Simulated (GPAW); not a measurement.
# Core-hole calculation of the Te K edge in zinc-blende (ZnTe)₁₋ₓ(CdTe)ₓ at x = 0.25, part 2 of 3

What does the Te K edge look like in zinc-blende (ZnTe)₁₋ₓ(CdTe)ₓ at x = 0.25?

GPAW 26.7.0; X-ray absorption from dipole matrix elements to empty bands, plane-wave PAW PBE.

So far. Step 3 (Ground state of the crystal): The mesh shows a gap of 0.97 eV. The excited electron is kept all the same, so that all members of the series, with or without a gap, are treated alike.

## 5. Spectrum with XCH, Te atom 2

The holes are 8.8 Å apart. In GPAW the data set carries the hole's charge, so charge=0 means a charged cell and charge=-1 a neutral one. The excited electron is kept in the cell, where it fills the lowest empty states and screens the hole. After the field has converged, empty bands are computed with the density fixed and the dipole matrix elements are summed.

The absorber has 2 Zn at 2.65 Å, 1 Zn at 2.66 Å and 1 Cd at 2.78 Å (distorted tetrahedral).

Contents of xas.py:

```python
import numpy as np
from ase import Atoms
from ase.parallel import parprint, paropen
from gpaw import GPAW, PW, FermiDirac, Mixer, MixerDif, setup_paths
from gpaw.test import gen
setup_paths.insert(0, '.')
gen('Te', name='fch1s', xcname='PBE', corehole=(1, 0, 1), write_xml=True)
from gpaw.mpi import world
world.barrier()

atoms = Atoms('CdTeZnTeZnTeCdTeZnTeZnTeZnTeZnTe',
    cell=[[0, 6.19825, 6.19825],
     [6.19825, 0, 6.19825],
     [6.19825, 6.19825, 0]],
    scaled_positions=[[0.9975608, 0.0022178, 0.0017834],
     [0.1297726, 0.1293843, 0.131034],
     [0.9986985, 0.000829, 0.5009481],
     [0.1352853, 0.1160652, 0.6151098],
     [0.0002596, 0.4989028, 0.0008381],
     [0.135824, 0.6153665, 0.1146671],
     [0.9990357, 0.502785, 0.5013684],
     [0.1298244, 0.6309327, 0.6308065],
     [0.500932, 0.9981168, 0.9991853],
     [0.6093507, 0.1302697, 0.1296758],
     [0.5013492, 0.000777, 0.4992256],
     [0.6252082, 0.1252576, 0.6247707],
     [0.502036, 0.5001381, 0.9992581],
     [0.6264558, 0.6237005, 0.1248185],
     [0.5006324, 0.499822, 0.4995941],
     [0.6105604, 0.6309002, 0.6292453]],
    pbc=True)
atoms.calc = calc = GPAW(legacy_gpaw=True, mode=PW(400, force_complex_dtype=True), xc='PBE', setups={1: 'fch1s'},
    kpts={'size': (3, 3, 3), 'gamma': True}, occupations=FermiDirac(0.04),
    charge=-1, mixer=Mixer(0.1, 5, 50), maxiter=150,
    convergence={'density': 0.0001, 'eigenstates': 1e-6}, txt='scf.txt')
energy = atoms.get_potential_energy() + calc.get_reference_energy()
ef = calc.get_fermi_level()
out = dict(energy=energy, fermi=ef, forces=atoms.get_forces().tolist())
parprint(f'all-electron energy {energy:.4f} eV, Fermi level {ef:.4f} eV')
ev = np.array([[calc.get_eigenvalues(k, s) for k in range(len(calc.get_ibz_k_points()))] for s in range(calc.get_number_of_spins())])
out['homo'], out['lumo'], out['counts'] = ev[ev < ef].max(), ev[ev > ef].min(), sorted(set((ev < ef).sum((0, 2)).tolist()))
out['filled'] = (ev[:, 0] < ef).sum(1).tolist()

from ase.units import Ha
from gpaw.xas import dipole_matrix_elements
nb = int(calc.get_number_of_electrons() / 2) + 242
top, nb = nb, nb + 8 + nb // 12
nscf = calc.fixed_density(kpts={'size': (3, 3, 3), 'gamma': True}, nbands=nb,
    convergence={'bands': top, 'eigenstates': 5e-3}, maxiter=60, txt='nscf.txt')
cell = atoms.cell.array
ops = [cell.T @ U.T @ np.linalg.inv(cell.T) for U in nscf.wfs.kd.symmetry.op_scc]
filled = [72]  # bands filled in the ground state, by spin
E = np.arange(-6, 30, 0.1)
fwhm = np.interp(E, [4, 25], [9.89, 9.89])
Y, X, zero, highest = 0, 0, 1e9, 1e9
for spin in range(nscf.get_number_of_spins()):
    wfs = nscf.wfs
    mine = wfs.bd.get_slice()  # this rank's bands
    A = dipole_matrix_elements(wfs.setups[1])
    eps = np.zeros((wfs.kd.nibzkpts, nb))
    d = np.zeros((3, A.shape[1], wfs.kd.nibzkpts, nb), complex)
    for kpt in wfs.kpt_u:
        if kpt.s == spin and 1 in kpt.P_ani:
            eps[kpt.k, mine] = kpt.eps_n * Ha
            d[:, :, kpt.k, mine] = (kpt.weight * wfs.nspins / 2) ** 0.5 * np.inner(A, kpt.P_ani[1])
    world.sum(eps)
    world.sum(d)
    T = np.einsum('amkn,bmkn->abkn', d, d.conj()).real
    T = sum(np.einsum('ai,ijkn,bj->abkn', R, T, R) for R in ops) / len(ops)
    empty = np.ones_like(eps, bool) & (np.arange(nb) >= filled[spin])
    zero, highest = min(zero, eps[empty].min()), min(highest, eps[:, top - 1].min())
    lines = [(eps, T, empty)] if spin == 0 else lines + [(eps, T, empty)]
for eps, T, empty in lines:
    f = np.einsum('aakn->akn', T).reshape(3, -1)
    x = eps.ravel() - zero
    w = np.interp(x, E, fwhm) / 2.35482
    g = np.exp(-0.5 * ((E[:, None] - x) / w) ** 2) / (w * (2 * np.pi) ** 0.5)
    Y = Y + (f * empty.ravel()) @ g.T
    X = X + (f * ~empty.ravel()) @ g.T
out.update(E=E.round(2).tolist(), xas=Y.tolist(), xes=X.tolist(), zero=zero, valid=highest - zero, nk=len(eps), nb=nb)
for i in range(0, len(E), 10):
    parprint(f'{E[i]:7.2f}', *(f'{v:10.3e}' for v in Y[:, i]))
import json
with paropen('out.json', 'w') as f:
    json.dump(out, f)
```

Command:

```bash
> OMP_NUM_THREADS=1 mpirun -n 4 gpaw python xas.py
```

Numbers of over 12 decimals in the logs are rounded to 6 here.

The program printed:

```text
Input parameters:
  charge: -1
  convergence: {density: 0.0001,
                eigenstates: 1e-06}
  kpts: {gamma: True,
         size: (3, 3, 3)}
  maxiter: 150
  mixer: {backend: pulay,
          beta: 0.1,
          method: separate,
          nmaxold: 5,
          weight: 50}
  mode: {ecut: 400.0,
         force_complex_dtype: True,
         name: pw}
  occupations: {fixmagmom: False,
                name: fermi-dirac,
                width: 0.04}
  setups: {1: fch1s}
  xc: PBE

Initialize ...

[... PAW data sets ...]

Reference energy: -2043917.651672  # eV

Spin-paired calculation

[... convergence settings ...]
Symmetries present (total): 1
  [... symmetry matrices ...]

27 k-points: 3 x 3 x 3 Monkhorst-Pack grid
14 k-points in the irreducible part of the Brillouin zone
       k-points in crystal coordinates                weights
   0:     0.00000000    0.00000000    0.00000000          1/27
   1:     0.00000000    0.00000000    0.33333333          2/27
   2:     0.00000000    0.33333333   -0.33333333          2/27
   3:     0.00000000    0.33333333    0.00000000          2/27
   4:     0.00000000    0.33333333    0.33333333          2/27
   5:     0.33333333   -0.33333333   -0.33333333          2/27
   6:     0.33333333   -0.33333333    0.00000000          2/27
   7:     0.33333333   -0.33333333    0.33333333          2/27
   8:     0.33333333    0.00000000   -0.33333333          2/27
   9:     0.33333333    0.00000000    0.00000000          2/27
          ...
  13:     0.33333333    0.33333333    0.33333333          2/27

Wave functions: Plane wave expansion
  Cutoff energy: 400.000 eV
  Number of coefficients (min, max): 8632, 8682
  Pulay-stress correction: 0.000000 eV/Ang^3 (de/decut=0.000000)
  Using FFTW library
  Wavefunction extrapolation:
    Improved wavefunction reuse through dual PAW basis

Occupation numbers: Fermi-Dirac:
  width: 0.0400  # eV

Eigensolver
   Davidson(niter=2)

Densities:
  Coarse grid: 42*42*42 grid
  Fine grid: 84*84*84 grid
  Total Charge: 0.000000

Density mixing:
  Method: separate
  Backend: pulay
  Linear mixing parameter: 0.1
  old densities: 5
  Width of damping distribution: 1.1
  Damping of long wavelength oscillations: 50

[... Hamiltonian set-up ...]
Number of atoms: 16
Number of atomic orbitals: 104
Number of bands in calculation: 91
Number of valence electrons: 145
Bands to converge: occupied

... initialized

Initializing position-dependent things.

Density initialized from atomic densities
Creating initial wave functions:
  91 bands from LCAO basis set

                            Cd             Zn

                               Te
                    Zn             Zn
                     Te
           Cd             Zn
                       Te

              Te             Te
                  Zn
                   Te

                     Te
            Te Zn

Atomic positions and initial magnetic moments

Positions:
   0 Cd     0.024800    6.194185    6.196878    ( 0.0000,  0.0000,  0.0000)
   1 Te     1.614138    1.616545    1.606319    ( 0.0000,  0.0000,  0.0000)
   2 Zn     3.110140    9.295185    6.195321    ( 0.0000,  0.0000,  0.0000)
   3 Te     4.532005    4.651136    1.557933    ( 0.0000,  0.0000,  0.0000)
   4 Zn     3.097519    0.006804    3.093933    ( 0.0000,  0.0000,  0.0000)
   5 Te     4.524931    1.552606    4.656067    ( 0.0000,  0.0000,  0.0000)
   6 Cd     6.223994    9.299880    9.308660    ( 0.0000,  0.0000,  0.0000)
[...]
13 Te     4.639508    4.656586    7.748781    ( 0.0000,  0.0000,  0.0000)
  14 Zn     6.194631    6.199654    6.201066    ( 0.0000,  0.0000,  0.0000)
  15 Te     7.810697    7.684626    7.694883    ( 0.0000,  0.0000,  0.0000)

Unit cell:
           periodic     x           y           z      points  spacing
  1. axis:    yes    0.000000    6.198250    6.198250    42     0.1704
  2. axis:    yes    6.198250    0.000000    6.198250    42     0.1704
  3. axis:    yes    6.198250    6.198250    0.000000    42     0.1704

  Lengths:   8.765649   8.765649   8.765649
  Angles:   60.000000  60.000000  60.000000

Effective grid spacing dv^(1/3) = 0.1859

iter:   1   -50.991508
iter:   2   -50.748941   -0.40  -1.30
iter:   3   -49.281054   -1.17  -1.34
iter:   4   -49.311728   -1.89  -1.55
iter:   5   -49.400965   -2.14  -1.60
iter:   6   -49.301134   -2.55  -2.13
iter:   7   -49.295815   -3.08  -2.42
iter:   8   -49.295126c  -3.80  -2.65
iter:   9   -49.294497c  -4.51  -2.97
iter:  10   -49.294276c  -4.89  -3.25
iter:  11   -49.294300c  -5.10  -3.34
iter:  12   -49.294278c  -5.78  -3.41
iter:  13   -49.294244c  -5.78  -3.56
iter:  14   -49.294246c  -6.09c -3.75
iter:  15   -49.294235c  -6.79c -4.08c

Converged after 15 iterations.

Dipole moment: (-40.155688, -35.826927, -35.937095) |e|*Ang

Energy contributions relative to reference atoms: (reference = -2043917.651672)

Kinetic:       +144.430804
Potential:     -130.732071
External:        +0.000000
XC:             -64.200554
Entropy (-ST):   -0.008448
Local:           +1.211810
SIC:             +0.000000
--------------------------
Free energy:    -49.298459
Extrapolated:   -49.294235

Showing only first 2 kpts
 Kpt  Band  Eigenvalues  Occupancy
  0    70      3.94763    2.00000
  0    71      3.95970    2.00000
  0    72      4.74324    2.00000
  0    73      5.55278    1.99620

  1    70      3.69592    2.00000
  1    71      3.72571    2.00000
  1    72      5.57037    1.99411
[...]
Fermi level: 5.80338

No gap
No difference between direct/indirect transitions

Forces in eV/Ang:
  0 Cd   -0.39332   -0.43102   -0.43528
  1 Te    0.05415    0.08190    0.07500
  2 Zn    0.41979    0.36208   -0.51353
  3 Te    0.00826   -0.02444    0.06529
  4 Zn    0.42219   -0.52883    0.36477
  5 Te    0.01714    0.07550   -0.01672
  6 Cd    0.06669   -0.02488   -0.02052
[...]
13 Te    0.01880   -0.00751   -0.07240
 14 Zn   -0.03914    0.01963    0.02632
 15 Te   -0.00833    0.00206   -0.01199
Scalar-relativistic atomic PBE calculation for Te (Tellurium, Z=52)
Core hole in 1s state (1s occupation: 1.0)
750 radial gridpoints.
|------------------------------------------------|
|------------------------------------------------|
[... the atom generator's iteration count ...]

Energy contributions:
-------------------------
Kinetic:    +5837.300854
XC:          -157.825395
Potential: -11297.295547
-------------------------
Total:      -5617.820089

state      eigenvalue         ekin         rmax
-----------------------------------------------
1s^1.0 : -1186.592786  1496.476856        0.018
2s^2.0 :  -185.199412   318.833754        0.100
2p^6.0 :  -168.155525   303.034527        0.080
3s^2.0 :   -37.696878    93.121434        0.288
3p^6.0 :   -31.889897    86.890351        0.280
3d^10.0:   -22.675085    79.763418        0.232
4s^2.0 :    -6.895748    26.345077        0.685
4p^6.0 :    -5.034984    22.890747        0.716
4d^10.0:    -2.209861    16.808328        0.777
5s^2.0 :    -0.953543     4.579225        1.703
5p^4.0 :    -0.564984     3.113453        1.982
-----------------------------------------------
(units: Bohr and Hartree)

Generating PAW setup
Kinetic energy of the core from tauc = 5976.270196
Cutoffs:
rc(s)=2.230
rc(p)=2.260
rc(d)=2.340
rc(vbar)=2.160
rc(comp)=2.160
rc(nct)=2.340

Kinetic energy of the core states: 5815.688593
Charge: 1.0
Core electrons: 45.0
Valence electrons: 6.0
Pseudo-core charge: 1.294972
Shape function alpha=2.143
Pseudo-electron charge 8.213287
state    eigenvalue         norm
--------------------------------
5s(2) :    -0.953543     1.327979
*s    :     0.046457
5p(4) :    -0.564984     1.065589
*p    :     0.435016
*d    :     0.000000
--------------------------------

Diagonalizing with gridspacing h=0.050

state   all-electron     PAW
-------------------------------
5s:      -0.953543    -0.958612
5p:      -0.564984    -0.567648
*d:                   -0.148396
*f:                   -0.023744
-------------------------------
all-electron energy -2043966.9459 eV, Fermi level 5.8034 eV
[...]
27.00  1.139e-08  1.140e-08  1.141e-08
  28.00  1.122e-08  1.120e-08  1.122e-08
  29.00  1.096e-08  1.091e-08  1.095e-08
```

Run time: 6.7 min. Hardware: 4 MPI ranks of Arm Neoverse V2, shared host; peak memory 0.81 GiB.

The Te K spectrum, Te atom 2, excited-electron core hole (neutral cell) (energy from the bottom of the conduction band, which holds the excited electron; intensity scaled to a mean of 1 over the first 20 eV):

| E (eV) | intensity |
| --- | --- |
| -2.0 | 0.35 |
| -1.4 | 0.41 |
| -0.8 | 0.48 |
| -0.2 | 0.56 |
| 0.4 | 0.63 |
| 1.0 | 0.71 |
| 1.6 | 0.78 |
| 2.2 | 0.85 |
| 2.8 | 0.91 |
| 3.4 | 0.97 |
| 4.0 | 1.02 |
| 4.6 | 1.06 |
| 5.2 | 1.09 |
| 5.8 | 1.11 |
| 6.4 | 1.12 |
| 7.0 | 1.12 |
| 7.6 | 1.12 |
| 8.2 | 1.11 |
| 8.8 | 1.10 |
| 9.4 | 1.08 |
| 10.0 | 1.07 |
| 10.6 | 1.05 |
| 11.2 | 1.03 |
| 11.8 | 1.02 |
| 12.4 | 1.01 |
| 13.0 | 1.00 |
| 13.6 | 0.99 |
| 14.2 | 0.99 |
| 14.8 | 0.99 |
| 15.4 | 0.99 |
| 16.0 | 1.00 |
| 16.6 | 1.00 |
| 17.2 | 1.01 |
| 17.8 | 1.01 |
| 18.4 | 1.02 |
| 19.0 | 1.02 |
| 19.6 | 1.03 |
| 20.2 | 1.03 |
| 20.8 | 1.03 |
| 21.4 | 1.02 |
| 22.0 | 1.02 |
| 22.6 | 1.01 |
| 23.2 | 1.00 |
| 23.8 | 1.00 |
| 24.4 | 0.99 |
| 25.0 | 0.98 |
| 25.6 | 0.97 |
| 26.2 | 0.97 |
| 26.8 | 0.96 |
| 27.4 | 0.95 |
| 28.0 | 0.94 |

Main maxima below 22 eV (height): 7.0 eV (1.12) and 20.0 eV (1.03). A K edge sees empty p states on the absorber.

The energy difference (zero at 31914 eV) isn't read as a photon energy: for so heavy an absorber the terms left out (the hole's spin, the functional's error) amount to tens of eV or more.

## 6. Reference energy of the cell

The absorbing element, whose data set is made anew, changes for the next run, so it gets a reference energy of its own.

Contents of scf.py:

```python
import numpy as np
from ase import Atoms
from ase.parallel import parprint, paropen
from gpaw import GPAW, PW, FermiDirac, Mixer, MixerDif, setup_paths
from gpaw.test import gen
setup_paths.insert(0, '.')
gen('Zn', name='nch1s', xcname='PBE', corehole=(1, 0, 0), write_xml=True)
from gpaw.mpi import world
world.barrier()

atoms = Atoms('CdTeZnTeZnTeCdTeZnTeZnTeZnTeZnTe',
    cell=[[0, 6.19825, 6.19825],
     [6.19825, 0, 6.19825],
     [6.19825, 6.19825, 0]],
    scaled_positions=[[0.9975608, 0.0022178, 0.0017834],
     [0.1297726, 0.1293843, 0.131034],
     [0.9986985, 0.000829, 0.5009481],
     [0.1352853, 0.1160652, 0.6151098],
     [0.0002596, 0.4989028, 0.0008381],
     [0.135824, 0.6153665, 0.1146671],
     [0.9990357, 0.502785, 0.5013684],
     [0.1298244, 0.6309327, 0.6308065],
     [0.500932, 0.9981168, 0.9991853],
     [0.6093507, 0.1302697, 0.1296758],
     [0.5013492, 0.000777, 0.4992256],
     [0.6252082, 0.1252576, 0.6247707],
     [0.502036, 0.5001381, 0.9992581],
     [0.6264558, 0.6237005, 0.1248185],
     [0.5006324, 0.499822, 0.4995941],
     [0.6105604, 0.6309002, 0.6292453]],
    pbc=True)
atoms.calc = calc = GPAW(legacy_gpaw=True, mode=PW(400, force_complex_dtype=True), xc='PBE', setups={4: 'nch1s'},
    kpts={'size': (3, 3, 3), 'gamma': True}, occupations=FermiDirac(0.02),
    charge=0, mixer=Mixer(0.1, 5, 50), maxiter=150,
    convergence={'density': 0.0001, 'eigenstates': 1e-6}, txt='scf.txt')
energy = atoms.get_potential_energy() + calc.get_reference_energy()
ef = calc.get_fermi_level()
out = dict(energy=energy, fermi=ef, forces=atoms.get_forces().tolist())
parprint(f'all-electron energy {energy:.4f} eV, Fermi level {ef:.4f} eV')
ev = np.array([[calc.get_eigenvalues(k, s) for k in range(len(calc.get_ibz_k_points()))] for s in range(calc.get_number_of_spins())])
out['homo'], out['lumo'], out['counts'] = ev[ev < ef].max(), ev[ev > ef].min(), sorted(set((ev < ef).sum((0, 2)).tolist()))
out['filled'] = (ev[:, 0] < ef).sum(1).tolist()
import json
with paropen('out.json', 'w') as f:
    json.dump(out, f)
```

Command:

```bash
> OMP_NUM_THREADS=1 mpirun -n 4 gpaw python scf.py
```

The program printed:

```text
Input parameters:
  convergence: {density: 0.0001,
                eigenstates: 1e-06}
  kpts: {gamma: True,
         size: (3, 3, 3)}
  maxiter: 150
  mixer: {backend: pulay,
          beta: 0.1,
          method: separate,
          nmaxold: 5,
          weight: 50}
  mode: {ecut: 400.0,
         force_complex_dtype: True,
         name: pw}
  occupations: {fixmagmom: False,
                name: fermi-dirac,
[...]
*s    :     0.780349
4p(0) :    -0.041035     1.007410
*p    :     0.958965
3d(10):    -0.372700     0.153765
*d    :     0.627300
--------------------------------

Diagonalizing with gridspacing h=0.050

state   all-electron     PAW
-------------------------------
4s:      -0.219651    -0.219820
4p:      -0.041035    -0.041071
3d:      -0.372700    -0.373322
*f:                    0.071886
-------------------------------
all-electron energy -2075880.9725 eV, Fermi level 4.4238 eV
[key lines of the parts left out:]
Converged after 14 iterations.
Dipole moment: (-39.292017, -34.940670, -35.042067) |e|*Ang
Free energy:    -41.307728
Fermi level: 4.42383
```

The job ended after 89 s (4 MPI ranks; peak memory 0.42 GiB; 5.9 min of CPU time).

Reference energy: -2075880.972 eV with the cores included.

[end of part 2 of 3]

[Banner, clock and machine lines of the logs are left out without a mark of their own.]

[Logs are printed without paths, hosts, clocks, repeated set-up lines and the standing remarks that a program may print on its own settings, such as how far it seeks lower states.]

[Hosts, paths, dates, database ids (printed as entryN), source tags and the programs' standing remarks are cut or masked in the printed files.]

[Lists of maxima count a maximum above −3 eV only where it reaches 4 % of the highest in the window and stands out from its surroundings by 2 % of it (1.5 % where it reaches 55 %); shoulders and weaker maxima are passed over, and of the rest the first, up to two pre-edge ones and the few strongest are named.]
